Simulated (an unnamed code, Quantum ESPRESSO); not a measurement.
# 1T-MgBr2, layer by layer, part 2 of 7

Wanted: polarisability and band edges of 1T-MgBr2, layer by layer.

Quantum ESPRESSO 7.5; plane-wave DFT, LDA, GBRV ultrasoft pseudopotentials; geometry by the unnamed code with PAW datasets.

So far: The starting structure; Geometry from the unnamed code, 1 layer.

### Step 3. Self-consistent run, 1 layer: no field

The zero-field run is the reference. tefield and dipfield are on already, so that all runs share k-points and boundary.

Level of this step: plane-wave DFT, LDA, GBRV ultrasoft pseudopotentials (Quantum ESPRESSO 7.5).

The input, n1.f0.in:

```
&control
  prefix = 'n1.f0'
  outdir = './out'
  pseudo_dir = './pseudo'
  calculation = 'scf'
  tprnfor = .true.
  tefield = .true.
  dipfield = .true.
/
&system
  ibrav = 0
  nat = 3
  ntyp = 2
  ecutwfc = 40
  ecutrho = 200
  occupations = 'smearing'
  smearing = 'fd'
  degauss = 0.004
  edir = 3
  emaxpos = 0.97
  eopreg = 0.04
  eamp = 0.0
  nbnd = 16
/
&electrons
  conv_thr = 1e-09
  mixing_beta = 0.4
  electron_maxstep = 120
  mixing_mode = 'plain'
/
ATOMIC_SPECIES
  Br  79.9040  br_lda_v1.4.uspp.F.UPF
  Mg  24.3050  mg_lda_v1.4.uspp.F.UPF
CELL_PARAMETERS angstrom
  3.88135694639475 0.00000000000000 -0.00000000000000
  -1.94067847319738 3.36135371673305 0.00000000000000
  -0.00000000000000 0.00000000000000 19.47621236300000
ATOMIC_POSITIONS crystal
  Br  0.666666666667 0.333333333333 0.422622824544
  Mg  -0.000000000000 -0.000000000000 0.499999901540
  Br  0.333333333333 0.666666666667 0.577377273916
K_POINTS automatic
  6 6 1 0 0 0
```

The run is started by

```sh
OMP_NUM_THREADS=1 mpirun -n 4 pw.x -nk 2 -in n1.f0.in > n1.f0.out
```

What it wrote:

```text
Program PWSCF v.7.5 starts
[citation notice left out]

     Parallel version (MPI & OpenMP), running on       4 processor cores
     Number of MPI processes:                 4
     Threads/MPI process:                     1

     MPI processes distributed on     1 nodes
[...]
Current dimensions of program PWSCF are:
     Max number of different atomic species (ntypx) = 10
     Max number of k-points (npk) =  40000
     Max angular momentum in pseudopotentials (lmaxx) =  4
     Presently no symmetry can be used with electric field

     K-points division:     npool     =       2
     R & G space division:  proc/nbgrp/npool/nimage =       2
     Subspace diagonalization in iterative solution of the eigenvalue problem:
     a serial algorithm will be used

     Parallelization info
     --------------------
     sticks:   dense  smooth     PW     G-vecs:    dense   smooth      PW
     Min         372     297     99                40970    29354    5391
     Max         373     298    100                40987    29361    5392
     Sum         745     595    199                81957    58715   10783

     Using Slab Decomposition

     bravais-lattice index     =            0
     lattice parameter (alat)  =       7.3347  a.u.
     unit-cell volume          =    1714.7425 (a.u.)^3
     number of atoms/cell      =            3
     number of atomic types    =            2
     number of electrons       =        24.00
     number of Kohn-Sham states=           16
     kinetic-energy cutoff     =      40.0000  Ry
     charge density cutoff     =     200.0000  Ry
     scf convergence threshold =      1.0E-09
     mixing beta               =       0.4000
     number of iterations used =            8  plain     mixing
     Exchange-correlation=  SLA  PZ   NOGX NOGC
                           (   1   1   0   0   0   0   0)

     celldm(1)=   7.334702  celldm(2)=   0.000000  celldm(3)=   0.000000
     celldm(4)=   0.000000  celldm(5)=   0.000000  celldm(6)=   0.000000

     crystal axes: (cart. coord. in units of alat)
               a(1) = (   1.000000   0.000000  -0.000000 )
               a(2) = (  -0.500000   0.866025   0.000000 )
               a(3) = (  -0.000000   0.000000   5.017887 )

     reciprocal axes: (cart. coord. in units 2 pi/alat)
               b(1) = (  1.000000  0.577350  0.000000 )
               b(2) = ( -0.000000  1.154701 -0.000000 )
               b(3) = (  0.000000  0.000000  0.199287 )

     PseudoPot. # 1 for Br read from file:
     ./pseudo/br_lda_v1.4.uspp.F.UPF
     Pseudo is Ultrasoft + core correction, Zval =  7.0
     Generated by new atomic code, or converted to UPF format
     Using radial grid of  879 points,  6 beta functions with:
                l(1) =   0
                l(2) =   0
                l(3) =   1
                l(4) =   1
                l(5) =   2
                l(6) =   2
     Q(r) pseudized with  8 coefficients,  rinner =    1.100   1.100   1.100
                                                       1.100   1.100

     PseudoPot. # 2 for Mg read from file:
     ./pseudo/mg_lda_v1.4.uspp.F.UPF
     Pseudo is Ultrasoft, Zval = 10.0
     Generated by new atomic code, or converted to UPF format
     Using radial grid of  821 points,  7 beta functions with:
                l(1) =   0
                l(2) =   0
                l(3) =   0
                l(4) =   1
                l(5) =   1
                l(6) =   2
                l(7) =   2
     Q(r) pseudized with  8 coefficients,  rinner =    1.200   1.200   1.200
                                                       1.200   1.200

     atomic species   valence    mass     pseudopotential
     Br                7.00    79.90400     Br( 1.00)
     Mg               10.00    24.30500     Mg( 1.00)

     No symmetry found

   Cartesian axes

     site n.     atom                  positions (alat units)
         1        Br     tau(   1) = (   0.5000000   0.2886751   2.1206738  )
         2        Mg     tau(   2) = (   0.0000000   0.0000000   2.5089432  )
         3        Br     tau(   3) = (  -0.0000000   0.5773503   2.8972142  )

     number of k points=    20  Fermi-Dirac smearing, width (Ry)=  0.0040
                       cart. coord. in units 2pi/alat
        k(    1) = (   0.0000000   0.0000000   0.0000000), wk =   0.0555556
        k(    2) = (   0.0000000   0.1924501   0.0000000), wk =   0.1111111
        k(    3) = (   0.0000000   0.3849002   0.0000000), wk =   0.1111111
        k(    4) = (   0.0000000  -0.5773503   0.0000000), wk =   0.0555556
        k(    5) = (   0.1666667   0.0962250   0.0000000), wk =   0.1111111
        k(    6) = (   0.1666667   0.2886751   0.0000000), wk =   0.1111111
        k(    7) = (   0.1666667   0.4811252   0.0000000), wk =   0.1111111
        k(    8) = (   0.1666667  -0.4811252   0.0000000), wk =   0.1111111
        k(    9) = (   0.1666667  -0.2886751   0.0000000), wk =   0.1111111
        k(   10) = (   0.1666667  -0.0962250   0.0000000), wk =   0.1111111
[...]
k(   20) = (  -0.5000000  -0.8660254   0.0000000), wk =   0.0555556

     Dense  grid:    81957 G-vectors     FFT dimensions: (  36,  36, 180)

     Smooth grid:    58715 G-vectors     FFT dimensions: (  30,  30, 150)

     Initial potential from superposition of free atoms

     starting charge      23.6998, renormalised to      24.0000

     negative rho (up, down):  5.415E-04 0.000E+00

     Adding external electric field

     Computed dipole along edir(3) :
        Dipole               -0.0000 Ry au,         -0.0000 Debye
        Dipole field         -0.0000 Ry au,

        Potential amp.        0.0000 Ry
        Total length         35.3325 bohr

     Starting wfcs are   13 randomized atomic wfcs +    3 random wfcs

     Self-consistent Calculation

     iteration #  1     ecut=    40.00 Ry     beta= 0.40
     Davidson diagonalization with overlap
     ethr =  1.00E-02,  avg # of iterations =  5.9

     Threshold (ethr) on eigenvalues was too large:
     Diagonalizing with lowered threshold

     Davidson diagonalization with overlap
     ethr =  3.31E-04,  avg # of iterations =  5.0

     negative rho (up, down):  3.282E-04 0.000E+00

     Adding external electric field

     Computed dipole along edir(3) :
        Dipole               -0.0000 Ry au,         -0.0000 Debye
        Dipole field         -0.0000 Ry au,

        Potential amp.        0.0000 Ry
        Total length         35.3325 bohr

     total energy              =    -218.50115088 Ry
     estimated scf accuracy    <       0.07956747 Ry

     iteration #  2     ecut=    40.00 Ry     beta= 0.40
[...]
negative rho (up, down):  2.081E-04 0.000E+00

[...]
Dipole                0.0000 Ry au,          0.0001 Debye
[...]
total energy              =    -218.50267162 Ry
     estimated scf accuracy    <       0.01202433 Ry

     iteration #  3     ecut=    40.00 Ry     beta= 0.40
[...]
negative rho (up, down):  1.414E-04 0.000E+00

[...]
Dipole               -0.0000 Ry au,         -0.0001 Debye
[...]
total energy              =    -218.50360883 Ry
     estimated scf accuracy    <       0.00129940 Ry

     iteration #  4     ecut=    40.00 Ry     beta= 0.40
[...]
negative rho (up, down):  1.068E-04 0.000E+00

[...]
Dipole                0.0000 Ry au,          0.0001 Debye
[...]
total energy              =    -218.50361904 Ry
     estimated scf accuracy    <       0.00021126 Ry

     iteration #  5     ecut=    40.00 Ry     beta= 0.40
[...]
negative rho (up, down):  8.475E-05 0.000E+00

[...]
Dipole               -0.0001 Ry au,         -0.0001 Debye
[...]
total energy              =    -218.50363155 Ry
     estimated scf accuracy    <       0.00000587 Ry

     iteration #  6     ecut=    40.00 Ry     beta= 0.40
[...]
negative rho (up, down):  7.307E-05 0.000E+00

[...]
Dipole                0.0001 Ry au,          0.0002 Debye
[...]
total energy              =    -218.50363247 Ry
     estimated scf accuracy    <       0.00000046 Ry

     iteration #  7     ecut=    40.00 Ry     beta= 0.40
[...]
negative rho (up, down):  6.708E-05 0.000E+00

[...]
Dipole               -0.0000 Ry au,         -0.0001 Debye
[...]
total energy              =    -218.50363259 Ry
     estimated scf accuracy    <       0.00000004 Ry

     iteration #  8     ecut=    40.00 Ry     beta= 0.40
[...]
negative rho (up, down):  6.401E-05 0.000E+00

[...]
Dipole               -0.0000 Ry au,         -0.0000 Debye
[...]
total energy              =    -218.50363259 Ry
     estimated scf accuracy    <       0.00000001 Ry

     iteration #  9     ecut=    40.00 Ry     beta= 0.40
[...]
negative rho (up, down):  6.239E-05 0.000E+00

[...]
Dipole               -0.0000 Ry au,         -0.0000 Debye
[...]
total energy              =    -218.50363260 Ry
     estimated scf accuracy    <          1.1E-09 Ry

     iteration # 10     ecut=    40.00 Ry     beta= 0.40
[...]
negative rho (up, down):  6.032E-05 0.000E+00

[...]
Dipole               -0.0000 Ry au,         -0.0000 Debye
[...]
End of self-consistent calculation

          k = 0.0000 0.0000 0.0000 (  7365 PWs)   bands (ev):

   -78.0091 -45.4379 -45.4355 -45.4355 -18.0715 -17.5781  -7.2960  -4.9591
    -4.8549  -4.8549  -4.5392  -4.5392  -0.0211   1.2280   2.7179   2.7527

          k = 0.0000 0.1925 0.0000 (  7349 PWs)   bands (ev):

   -78.0090 -45.4378 -45.4361 -45.4357 -17.9568 -17.5196  -7.2068  -5.7703
    -5.2249  -5.0870  -4.8191  -4.6180   0.8542   2.0378   2.8840   2.9764

          k = 0.0000 0.3849 0.0000 (  7333 PWs)   bands (ev):

   -78.0090 -45.4376 -45.4374 -45.4360 -17.6945 -17.4144  -7.4007  -6.8420
    -5.7910  -5.4504  -4.8960  -4.8200   1.0752   2.0591   3.0634   3.8043

          k = 0.0000-0.5774 0.0000 (  7324 PWs)   bands (ev):

   -78.0090 -45.4381 -45.4375 -45.4361 -17.5227 -17.3906  -7.7849  -7.1960
    -5.6438  -5.6055  -5.0540  -4.9240   0.6866   2.0675   2.7616   4.0362

          k = 0.1667 0.0962 0.0000 (  7349 PWs)   bands (ev):

   -78.0090 -45.4378 -45.4361 -45.4357 -17.9568 -17.5196  -7.2068  -5.7703
    -5.2249  -5.0870  -4.8191  -4.6180   0.8542   2.0377   2.8837   2.9763

          k = 0.1667 0.2887 0.0000 (  7353 PWs)   bands (ev):

   -78.0090 -45.4377 -45.4370 -45.4360 -17.7671 -17.4369  -7.2245  -6.4522
    -5.9943  -5.2341  -5.0946  -4.7848   1.6040   2.7313   2.8261   3.5618

[...]
the Fermi energy is    -2.5439 ev

!    total energy              =    -218.50363260 Ry
     estimated scf accuracy    <          3.7E-10 Ry
     smearing contrib. (-TS)   =       0.00000000 Ry
     internal energy E=F+TS    =    -218.50363260 Ry

     The total energy is F=E-TS. E is the sum of the following terms:
     one-electron contribution =    -683.73411092 Ry
     hartree contribution      =     339.67759018 Ry
     xc contribution           =     -68.13857758 Ry
     ewald contribution        =     193.69146572 Ry
     electric field correction =       0.00000000 Ry

     convergence has been achieved in  10 iterations

     negative rho (up, down):  6.032E-05 0.000E+00

     Forces acting on atoms (cartesian axes, Ry/au):

     atom    1 type  1   force =     0.00000002    0.00000000    0.01301617
     atom    2 type  2   force =    -0.00000001    0.00000001   -0.00000021
     atom    3 type  1   force =    -0.00000001   -0.00000002   -0.01301596

     Total force =     0.018408     Total SCF correction =     0.000050

[...]
=------------------------------------------------------------------------------=
   JOB DONE.
=------------------------------------------------------------------------------=
```

Hardware: 4 MPI ranks of Arm Neoverse V1, shared host.

Read from the output:

```
free energy                          : -2972.8934 eV
Fermi energy                         : -2.544 eV
dipole along the normal              : 0 e·Å
valence top, on the run's zero       : -4.539 eV
conduction bottom, on the run's zero : -0.02107 eV
gap by band count                    : 4.518 eV
```

The run needed 10 iterations to bring the estimated error under 1e-09 Ry; the largest force on any atom, held or free, is 0.33 eV/Å.

### Step 4. Electrostatic potential, 1 layer

plot_num = 11 writes the bare and Hartree potential. It leaves out exchange and correlation, which fade slowly, so it flattens close to the surface.

The input, n1.f0.pot.in:

```
&inputpp
  prefix = 'n1.f0'
  outdir = './out'
  filplot = 'n1.f0.pot.dat'
  plot_num = 11
/
```

The run is started by

```sh
OMP_NUM_THREADS=1 mpirun -n 4 pp.x -in n1.f0.pot.in > n1.f0.pot.out
```

What it wrote:

```text
[banner, memory and clock lines left out]
Program POST-PROC v.7.5 starts

          URL

     ./out/n1.f0.save/

     IMPORTANT: XC functional enforced from input :
     Exchange-correlation= PZ
                           (   1   1   0   0   0   0   0)
     Any further DFT definition will be discarded
     Please, verify this is what you really want

     negative rho (up, down):  6.032E-05 0.000E+00

     Adding external electric field

     Computed dipole along edir(3) :
        Dipole               -0.0000 Ry au,         -0.0000 Debye
        Dipole field         -0.0000 Ry au,

        Potential amp.        0.0000 Ry
        Total length         35.3325 bohr

     Calling punch_plot, plot_num =  11

     Adding external electric field

     Computed dipole along edir(3) :
        Dipole               -0.0000 Ry au,         -0.0000 Debye
        Dipole field         -0.0000 Ry au,

        Potential amp.        0.0000 Ry
        Total length         35.3325 bohr

     Writing data to file  n1.f0.pot.dat
     Message from routine chdens:
     namelist plot not found or invalid, exiting
```

Hardware: 4 MPI ranks.

Numbers from this step:

| Quantity | Value |
| --- | --- |
| slope of the potential above | -3.85e-5 eV/Å |
| upper vacuum line continued to the top atoms, over the valence top | 7.623 eV |
| slope of the potential below | -6.73e-6 eV/Å |
| lower vacuum line continued to the bottom atoms, over the valence top | 7.623 eV |
| vacuum level at the upper face over the valence top of the mesh | 7.623 eV |
| vacuum level at the lower face over the valence top of the mesh | 7.623 eV |

Electrostatic potential energy of an electron, with the sawtooth; zero at the highest filled level of the SCF mesh. Table of potential energy, planar mean by z:

| z (Å) | potential energy, planar mean (eV) |
| --- | --- |
| 0.0 | 7.62 |
| 0.5 | 7.62 |
| 1.0 | 7.62 |
| 1.5 | 7.62 |
| 2.0 | 7.62 |
| 2.5 | 7.62 |
| 3.0 | 7.62 |
| 3.5 | 7.62 |
| 4.0 | 7.62 |
| 4.5 | 7.62 |
| 5.0 | 7.62 |
| 5.5 | 7.62 |
| 6.0 | 7.59 |
| 6.5 | 7.45 |
| 7.0 | 6.75 |
| 7.5 | 3.43 |
| 8.0 | 6.78 |
| 8.5 | 4.88 |
| 9.0 | -0.273 |
| 9.5 | -3.03 |
| 10.0 | -2.82 |
| 10.5 | -0.329 |
| 11.0 | 5.48 |
| 11.5 | 6.28 |
| 12.0 | 3.72 |
| 12.5 | 6.81 |
| 13.0 | 7.47 |
| 13.5 | 7.59 |
| 14.0 | 7.62 |
| 14.5 | 7.62 |
| 15.0 | 7.62 |
| 15.5 | 7.62 |
| 16.0 | 7.62 |
| 16.5 | 7.62 |
| 17.0 | 7.62 |
| 17.5 | 7.62 |
| 18.0 | 7.62 |
| 18.5 | 7.62 |
| 19.0 | 7.62 |

### Step 5. SCF with pw.x, 1 layer: field 0.1 V/Å

eamp is the field in Hartree atomic units (1 a.u. = 51.42 V/Å). With dipfield on, it is the field in the vacuum beside an isolated sheet. The run starts from the density of the one before.

n1.f1.in is the input of step 3 with these lines changed:

```diff
@@ -1,3 +1,3 @@
 &control
-  prefix = 'n1.f0'
+  prefix = 'n1.f1'
   outdir = './out'
@@ -21,3 +21,3 @@
   eopreg = 0.04
-  eamp = 0.0
+  eamp = 0.00194469
   nbnd = 16
@@ -29,2 +29,3 @@
   mixing_mode = 'plain'
+  startingpot = 'file'
 /
```

The run is started by

```sh
cp -r out/n1.f0.save out/n1.f1.save
OMP_NUM_THREADS=1 mpirun -n 4 pw.x -nk 2 -in n1.f1.in > n1.f1.out
```

What it wrote:

```text
[banner, memory and clock lines left out]
Program PWSCF v.7.5 starts
[...]
number of electrons       =        24.00
     number of Kohn-Sham states=           16
     kinetic-energy cutoff     =      40.0000  Ry
     charge density cutoff     =     200.0000  Ry
[...]
number of k points=    20  Fermi-Dirac smearing, width (Ry)=  0.0040
[...]
Dense  grid:    81957 G-vectors     FFT dimensions: (  36,  36, 180)
[...]
The initial density is read from file :
[...]
negative rho (up, down):  6.032E-05 0.000E+00
[...]
Starting wfcs are   13 randomized atomic wfcs +    3 random wfcs
[...]
negative rho (up, down):  6.018E-05 0.000E+00
[...]
estimated scf accuracy    <       0.00143950 Ry
[...]
negative rho (up, down):  6.020E-05 0.000E+00
[...]
estimated scf accuracy    <       0.00066497 Ry
[...]
negative rho (up, down):  6.024E-05 0.000E+00
[...]
estimated scf accuracy    <       0.00000155 Ry
[...]
negative rho (up, down):  6.025E-05 0.000E+00
[...]
estimated scf accuracy    <       0.00000033 Ry
[...]
negative rho (up, down):  6.028E-05 0.000E+00
[...]
estimated scf accuracy    <       0.00000002 Ry
[...]
negative rho (up, down):  6.028E-05 0.000E+00
[...]
Computed dipole along edir(3) :
        Dipole                0.0597 Ry au,          0.1516 Debye
        Dipole field          0.0004 Ry au,
        E field amplitude [Ha a.u.]:  1.9447E-03
        Potential amp.        0.1065 Ry
        Total length         35.3325 bohr
[...]
the Fermi energy is    -2.5383 ev
!    total energy              =    -218.50374860 Ry
     estimated scf accuracy    <          4.7E-10 Ry
     smearing contrib. (-TS)   =       0.00000000 Ry
     internal energy E=F+TS    =    -218.50374860 Ry
[...]
one-electron contribution =    -683.73376491 Ry
     hartree contribution      =     339.67730578 Ry
     xc contribution           =     -68.13854926 Ry
     ewald contribution        =     193.69146572 Ry
     electric field correction =      -0.00020593 Ry
     convergence has been achieved in   6 iterations
     negative rho (up, down):  6.028E-05 0.000E+00
[...]
Total force =     0.018536     Total SCF correction =     0.000051
[...]
```

Numbers from this step:

* free energy: -2972.8949 eV
* Fermi energy: -2.538 eV
* dipole along the normal: 0.03156 e·Å
* valence top, on the run's zero: -4.522 eV
* conduction bottom, on the run's zero: -0.008466 eV
* gap by band count: 4.513 eV

### Step 6. Potential by pp.x, 1 layer

The input, n1.f1.pot.in:

```
&inputpp
  prefix = 'n1.f1'
  outdir = './out'
  filplot = 'n1.f1.pot.dat'
  plot_num = 11
/
```

The run is started by

```sh
OMP_NUM_THREADS=1 mpirun -n 4 pp.x -in n1.f1.pot.in > n1.f1.pot.out
```

Read from the output:

| Quantity | Value |
| --- | --- |
| slope of the potential above | 0.09996 eV/Å |
| upper vacuum line continued to the top atoms, over the valence top | 7.553 eV |
| slope of the potential below | 0.09999 eV/Å |
| lower vacuum line continued to the bottom atoms, over the valence top | 7.689 eV |

The slope in the vacuum is 0.100 eV/Å for an applied 0.10 V/Å, as it should be.

(Part 2 of 7 ends here.)

[Logs are printed without paths, hosts, clocks, repeated set-up lines and the standing remarks that a program may print on its own settings, such as how far it seeks lower states.]

[Hosts, paths, dates, database ids (printed as entryN), source tags and the programs' standing remarks are cut or masked in the printed files.]

[Maps of the electrostatic potential energy from the unnamed code leave out the sawtooth potential of an applied field or a dipole correction, so their vacuum need not be flat; planar profiles and work functions include it.]
